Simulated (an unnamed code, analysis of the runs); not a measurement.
# Scatterers in a linear Cu chain, part 3 of 3

Which defect blocks the current most, and in which spin?

unnamed code; DFT LDA, plane waves, PAW; relaxation of a chain's period (the session's first sound run).

So far, conductance of the junction (G₀): step 5 (transmission, k-mesh 1×1×4, spin collinear) 0.748; step 8 (transmission between the leads, k-mesh 1×1×5, spin none) 0.700.

**11. The open system, k-mesh 1×1×4, spin none**

This step: DFT LDA, plane waves, PAW; transmission of a junction in a chain (unnamed code).

The transmission is computed for this geometry in the same way.

input.yaml reads:

```yaml
crystal:
  lattice:
    - [7.5, 0.0, 0.0]
    - [0.0, 7.5, 0.0]
    - [0.0, 0.0, 32.8245091194]
  atoms:
    - { symbol: Cu, position: [0.5, 0.5, -2.0e-10] }
    - { symbol: Cu, position: [0.5, 0.5, 0.0674742273] }
    - { symbol: Cu, position: [0.5, 0.5, 0.1349484548] }
    - { symbol: Cu, position: [0.5, 0.5, 0.2024226823] }
    - { symbol: Cu, position: [0.5, 0.5, 0.2705248818] }
    - { symbol: Cs, position: [0.5, 0.5, 0.3657274242] }
    - { symbol: Cu, position: [0.5, 0.5, 0.4662628863] }
    - { symbol: Cs, position: [0.5, 0.5, 0.5667983484] }
    - { symbol: Cu, position: [0.5, 0.5, 0.6620008908] }
    - { symbol: Cu, position: [0.5, 0.5, 0.7301030903] }
    - { symbol: Cu, position: [0.5, 0.5, 0.7975773178] }
    - { symbol: Cu, position: [0.5, 0.5, 0.8650515453] }
    - { symbol: Cu, position: [0.5, 0.5, 0.9325257728] }
kpoints:
  mp_grid: { grid: [1, 1, 4] }
scf:
  occupations: { method: fermi_dirac, width: 0.05 }
hamiltonian:
  xc: lda
output:
  transmission:
    e_range: [-2, 2]
    de: 0.035
    kmesh: [1, 1]
    reduced_basis: true
    leads: [[12, 0]]
  dos: { projected: true, e_range: [-4, 3] }
  write_potential: true
  write_density: true
  volumetric_format: npy
```

Launch:

```
> dft run input.yaml --threads 4 --pin off --max-ram 8192MiB --backend cpu --events-out ev --progress --plain --runs-dir out
```

Elapsed: 77 s, on 4 threads of Arm Neoverse V2, shared host; peak memory 3.6 GiB; 4.8 min of CPU time.

Numbers from this step:

```yaml
energy_at_zero_smearing: -83094.6858 eV
transmission_at_the_energy_nearest_the_fermi_level_one_spin: 0.07543
step_of_the_lead_s_hamiltonian: 44.8 meV
conductance_of_the_junction: 0.07603 G₀
```

Table of transmission, one spin by energy, zero at the Fermi level:

energy (eV), transmission, one spin and a bar:
```
   -2.000      0.004 
   -1.790      0.011 
   -1.615      0.029 #
   -1.405      0.307 #########
   -1.335      1.000 ##############################
   -1.195      0.628 ###################
   -0.985      0.850 ##########################
   -0.810      0.168 #####
   -0.600      0.062 ##
   -0.390      0.055 ##
   -0.215      0.075 ##
   -0.005      0.075 ##
    0.205      0.077 ##
    0.415      0.085 ##
    0.590      0.097 ###
    0.800      0.127 ####
    1.010      0.189 ######
    1.185      0.299 #########
    1.395      0.597 ##################
    1.605      0.978 #############################
    1.675      0.998 ##############################
    1.815      0.002
```

Table of open channels of the lead, one spin by energy, zero at the Fermi level:

energy (eV), open channels of the lead, one spin and a bar from the least value:
```
   -2.000       1.00 
   -1.790       3.00 ############
   -1.615       3.00 ############
   -1.405       3.00 ############
   -1.195       4.00 ##################
   -0.985       4.00 ##################
   -0.810       6.00 ##############################
   -0.600       6.00 ##############################
   -0.390       4.00 ##################
   -0.215       4.00 ##################
   -0.005       1.00 
    0.205       1.00 
    0.415       1.00 
    0.590       1.00 
    0.800       1.00 
    1.010       1.00 
    1.185       1.00 
    1.395       1.00 
    1.605       1.00 
    1.815       1.00
```

Projected DOS an atom over height of the atomic layer and energy from the Fermi level. Layers: Cu Cu Cu Cu Cs Cu Cs Cu Cu Cu Cu Cu Cu (hydrogen named only where alone); broadened by a Gaussian of 0.15 eV, since few k-points sample the long cell.

Values in states/eV, 22 rows by 13 columns, each cell a mean:
```
 0.1  0.3  0.4  0.1  1.0  0.2  1.0  0.1  0.4  0.3  0.1  0.3  0.3
 0.0  0.2  0.2  0.0  0.5  0.1  0.5  0.0  0.2  0.2  0.0  0.2  0.2
 0.1  0.0  0.1  0.1  0.1  0.0  0.1  0.1  0.1  0.0  0.1  0.1  0.1
 0.7  0.0  0.5  0.3  0.2  0.1  0.2  0.3  0.5  0.0  0.7  0.2  0.2
 0.5  0.1  0.4  0.2  0.1  0.1  0.1  0.2  0.4  0.1  0.5  0.2  0.2
 1.0  1.1  0.6  0.4  0.1  0.1  0.1  0.4  0.6  1.1  1.0  1.1  1.1
 3.3  4.6  3.1  1.1  0.1  0.1  0.1  1.1  3.1  4.6  3.3  3.5  3.5
 3.9  7.4  6.3  2.0  0.1  0.2  0.1  2.0  6.3  7.4  3.9  5.8  5.8
 7.2  8.2  9.5  4.4  0.1  1.7  0.1  4.4  9.5  8.2  7.2  9.2  9.2
10.4  6.2  7.9 10.7  0.2 14.4  0.2 10.7  7.9  6.2 10.4  7.6  7.6
 5.3  4.9  4.2 11.8  0.4 21.3  0.4 11.8  4.2  4.9  5.3  4.9  4.9
 2.3  2.9  1.9  5.4  0.3  7.2  0.3  5.4  1.9  2.9  2.3  2.5  2.5
 2.4  1.8  2.9  3.8  0.1  1.0  0.1  3.8  2.9  1.8  2.4  2.1  2.1
 3.2  3.3  3.0  2.7  0.0  0.2  0.0  2.7  3.0  3.3  3.2  3.1  3.1
 1.7  1.3  0.9  0.7  0.0  0.0  0.0  0.7  0.9  1.3  1.7  1.6  1.6
 0.8  0.1  0.5  0.6  0.0  0.0  0.0  0.6  0.5  0.1  0.8  0.3  0.3
 0.5  0.1  0.5  0.5  0.0  0.0  0.0  0.5  0.5  0.1  0.5  0.3  0.3
 0.1  0.3  0.9  0.5  0.0  0.0  0.0  0.5  0.9  0.3  0.1  0.7  0.7
 0.3  0.6  0.7  0.3  0.0  0.0  0.0  0.3  0.7  0.6  0.3  0.4  0.4
 0.9  1.1  0.8  0.2  0.0  0.0  0.0  0.2  0.8  1.1  0.9  0.5  0.5
 0.8  0.6  0.3  0.1  0.0  0.0  0.0  0.1  0.3  0.6  0.8  0.9  0.9
 0.2  0.1  0.1  0.0  0.0  0.0  0.0  0.0  0.1  0.1  0.2  0.2  0.2
```
Columns: height of the atomic layer (Å) from 2.21 to 32.8 (not evenly spaced); rows upwards: energy from the Fermi level (eV) from -3.98 to 1.47.

The conductance is 0.0760 G₀, with 1 channel a spin open in the lead. The lead's Hamiltonian steps by 44.8 meV, which the program calls too much for a lead.

**12. Conductance and thermopower from T(E)**

This step: Landauer integrals over the computed T(E), interpolated linearly between its energies (analysis of the runs above).

Numbers from this step:

| Property | Result |
| --- | --- |
| conductance at 300 K, interpolated from T(E) | 0.07611 G₀ |
| thermopower at 300 K | 3.193 μV/K |
| Lorenz number over L0 | 1.026 |

T(E) held rigid; rough near sharp steps of T(E). The conductance at 300 K by shift of the leads' level:

| shift of the leads' level (eV) | conductance at 300 K (G₀) |
| --- | --- |
| -1.65 | 0.0251 |
| -1.55 | 0.0582 |
| -1.40 | 0.409 |
| -1.30 | 0.489 |
| -1.20 | 0.313 |
| -1.10 | 0.239 |
| -0.95 | 0.600 |
| -0.85 | 0.260 |
| -0.75 | 0.122 |
| -0.65 | 0.0746 |
| -0.50 | 0.0557 |
| -0.40 | 0.0558 |
| -0.30 | 0.0630 |
| -0.15 | 0.0835 |
| -0.05 | 0.0788 |
| 0.05 | 0.0753 |
| 0.15 | 0.0759 |
| 0.30 | 0.0797 |
| 0.40 | 0.0840 |
| 0.50 | 0.0902 |
| 0.65 | 0.104 |
| 0.75 | 0.119 |
| 0.85 | 0.139 |
| 0.95 | 0.168 |
| 1.10 | 0.239 |
| 1.20 | 0.318 |
| 1.30 | 0.438 |
| 1.40 | 0.612 |
| 1.55 | 0.900 |
| 1.65 | 0.971 |

T(E) held rigid; rough near sharp steps of T(E). Table of thermopower at 300 K by shift of the leads' level:

| shift of the leads' level (eV) | thermopower at 300 K (μV/K) |
| --- | --- |
| -1.6 | -67.3 |
| -1.4 | -75.2 |
| -1.2 | -8.45 |
| -1.0 | -11.0 |
| -0.8 | 58.4 |
| -0.6 | 18.3 |
| -0.4 | -4.60 |
| -0.2 | -13.2 |
| 0.0 | 3.19 |
| 0.2 | -2.11 |
| 0.4 | -4.53 |
| 0.6 | -7.54 |
| 0.8 | -11.5 |
| 1.0 | -16.7 |
| 1.2 | -22.6 |
| 1.4 | -23.4 |
| 1.6 | -5.20 |

The two levels move by half the bias each and T(E) is held rigid. Current from the zero-bias T(E) against bias:

| bias (V) | current from the zero-bias T(E) (μA) |
| --- | --- |
| 0.000 | 0 |
| 0.100 | 0.592 |
| 0.200 | 1.20 |
| 0.300 | 1.81 |
| 0.400 | 2.42 |
| 0.500 | 3.01 |
| 0.600 | 3.57 |
| 0.700 | 4.12 |
| 0.800 | 4.66 |
| 0.900 | 5.20 |
| 1.000 | 5.76 |
| 1.100 | 6.34 |
| 1.200 | 6.95 |
| 1.300 | 7.61 |
| 1.400 | 8.35 |
| 1.500 | 9.20 |
| 1.600 | 10.2 |
| 1.700 | 11.6 |
| 1.800 | 13.4 |
| 1.900 | 16.0 |
| 2.000 | 19.2 |

The thermopower is 3.19 μV/K. The Lorenz ratio is 1.03, where the Wiedemann-Franz law gives 1. Moving the level by up to 0.1 eV either way gives -0.58 to 6.4 μV/K.

**13. A varied input: output.transmission.temperature = 150.0**

This step: DFT LDA, plane waves, PAW; transmission of a junction in a chain; changed: output.transmission.temperature = 150.0 (unnamed code).

System of this step: linear Cu chain, one Cu replaced by La. The cell holds 13 atoms: 12 Cu and 1 La. Its edges and angles: a = 7.500 Å, b = 7.500 Å, c = 30.143 Å, α = 90.0°, β = 90.0°, γ = 90.0°. Regions: held atoms, 7 atoms (7 Cu); free atoms, 6 atoms (5 Cu and 1 La). Vacuum lies along a and b. The structure's axis is c.

The atoms of the transmission run (one Cu replaced by La) are kept and the input is varied, to see whether the result depends on it. The ELF is not written this time.

input.yaml reads:

```yaml
crystal:
  lattice:
    - [7.5, 0.0, 0.0]
    - [0.0, 7.5, 0.0]
    - [0.0, 0.0, 30.1425091194]
  atoms:
    - { symbol: Cu, position: [0.5, 0.5, 0.0] }
    - { symbol: Cu, position: [0.5, 0.5, 0.073477904] }
    - { symbol: Cu, position: [0.5, 0.5, 0.146955808] }
    - { symbol: Cu, position: [0.5, 0.5, 0.220433712] }
    - { symbol: Cu, position: [0.5, 0.5, 0.2968334085] }
    - { symbol: Cu, position: [0.5, 0.5, 0.3733767101] }
    - { symbol: La, position: [0.5, 0.5, 0.4617056304], spin: 0.14 }
    - { symbol: Cu, position: [0.5, 0.5, 0.5500074313] }
    - { symbol: Cu, position: [0.5, 0.5, 0.6265359521] }
    - { symbol: Cu, position: [0.5, 0.5, 0.7027467325] }
    - { symbol: Cu, position: [0.5, 0.5, 0.779566288] }
    - { symbol: Cu, position: [0.5, 0.5, 0.853044192] }
    - { symbol: Cu, position: [0.5, 0.5, 0.926522096] }
magnetization:
  spin_polarized: true
kpoints:
  mp_grid: { grid: [1, 1, 4] }
scf:
  occupations: { method: fermi_dirac, width: 0.05 }
hamiltonian:
  xc: lda
output:
  transmission:
    e_range: [-2, 2]
    de: 0.035
    kmesh: [1, 1]
    reduced_basis: true
    leads: [[12, 0]]
    temperature: 150.0
  dos: { projected: true, e_range: [-4, 3] }
  write_potential: true
  write_density: true
  volumetric_format: npy
```

Elapsed: 5.1 min, on 4 threads; peak memory 4.3 GiB.

Numbers from this step:

- energy at zero smearing: -84711.7598 eV
- step of the lead's Hamiltonian: 10.5 meV

Table of transmission by energy, zero at the Fermi level:

| energy (eV) | spin up | spin down |
| --- | --- | --- |
| -2.000 | 0.899 | 0.920 |
| -1.790 | 0.967 | 0.971 |
| -1.615 | 1.05 | 1.04 |
| -1.405 | 0.959 | 0.957 |
| -1.195 | 0.296 | 0.278 |
| -0.985 | 0.424 | 0.389 |
| -0.810 | 0.739 | 0.689 |
| -0.600 | 0.892 | 0.856 |
| -0.495 | 0.903 | 0.869 |
| -0.390 | 0.894 | 0.860 |
| -0.215 | 0.890 | 0.843 |
| -0.075 | 0.999 | 0.836 |
| -0.005 | 0.696 | 0.820 |
| 0.065 | 0.748 | 0.806 |
| 0.205 | 0.706 | 0.771 |
| 0.415 | 0.275 | 0.416 |
| 0.590 | 0.653 | 0.0106 |
| 0.800 | 0.987 | 0.899 |
| 1.010 | 1.000 | 0.993 |
| 1.185 | 1.000 | 0.999 |
| 1.395 | 0.999 | 1.000 |
| 1.605 | 0.998 | 0.999 |
| 1.815 | 0.997 | 0.999 |

Open channels of the lead against energy, zero at the Fermi level:

| energy (eV) | spin up | spin down |
| --- | --- | --- |
| -2.000 | 3 | 3 |
| -1.790 | 3 | 3 |
| -1.615 | 3 | 3 |
| -1.405 | 3 | 3 |
| -1.195 | 4 | 4 |
| -0.985 | 6 | 6 |
| -0.810 | 6 | 6 |
| -0.600 | 6 | 6 |
| -0.390 | 4 | 4 |
| -0.215 | 4 | 4 |
| -0.005 | 1 | 1 |
| 0.205 | 1 | 1 |
| 0.415 | 1 | 1 |
| 0.590 | 1 | 1 |
| 0.800 | 1 | 1 |
| 1.010 | 1 | 1 |
| 1.185 | 1 | 1 |
| 1.395 | 1 | 1 |
| 1.605 | 1 | 1 |
| 1.815 | 1 | 1 |

It took 5.1 min against 4.6 min for the run it varies; the program gives no conductance for this window, step and temperature, so that result is lost.

The total moment, absolute moment, transmission at the energy nearest the Fermi level, spin up and transmission at the energy nearest the Fermi level, spin down stay within 0.2 % plus 0.001 of the run it varies.

**14. Outcome**

| Quantity | Value |
| --- | --- |
| conductance of the perfect wire | 1.13 G₀ |
| conductance, one Cu replaced by La | 0.748 G₀ |
| thermopower, one Cu replaced by La | -0.184 μV/K |
| conductance, one Cu replaced by As | 0.700 G₀ |
| thermopower, one Cu replaced by As | 5.85 μV/K |
| conductance, two Cu replaced by Cs, 2 periods apart | 0.0760 G₀ |
| thermopower, two Cu replaced by Cs, 2 periods apart | 3.19 μV/K |

What this shows: The lowest conductance comes with two Cu replaced by Cs, 2 periods apart (0.0760 G₀) and the highest with one Cu replaced by La (0.748 G₀). With one Cu replaced by La, 64 % of the conductance of that run's own lead (1.16 G₀) is left. With one Cu replaced by As, 53 % of the conductance of that run's own lead (1.31 G₀) is left, but 62 % of the perfect wire's own run (1.13 G₀): the two leads differ, so the share is not well defined. With two Cu replaced by Cs, 2 periods apart, 6 % of the conductance of that run's own lead (1.33 G₀) is left, but 7 % of the perfect wire's own run (1.13 G₀): the two leads differ, so the share is not well defined. Transport is coherent and elastic here: the atoms are frozen, so scattering by vibrations plays no part. In 2 junction runs the lead taken from the cell conducts 1.31 G₀ to 1.33 G₀ against 1.13 G₀ for the perfect chain's own run, a sign of another magnetic state or a shifted level there. The free region is short: held atoms still bear up to 0.5 eV/Å after a relaxation, and in that cell it isn't centred on the defect. Spin-orbit coupling is left out, which matters for the bands of heavy atoms. No search over magnetic orders was made; another may lie lower. In 1 run the program finds the step of the lead's Hamiltonian too large, so longer leads may change the transmission. One term of the program's error estimate for a conductance, of a junction or of the perfect wire, reaches 37 % in this session. A cell with an odd number of electrons ran without spin; a level of the scatterer near the Fermi level could split if spin were allowed. Conductances of a perfect chain off the multiples of half a G0 come from band edges within the thermal window; the square box also splits pairs of bands that an isolated chain keeps degenerate, which moves such edges. The lead's cell of one atom keeps the chain straight and evenly spaced; a zigzag or dimerised form may lie lower.

[Logs are printed without paths, hosts, clocks, repeated set-up lines and the standing remarks that a program may print on its own settings, such as how far it seeks lower states.]

[Hosts, paths, dates, database ids (printed as entryN), source tags and the programs' standing remarks are cut or masked in the printed files.]
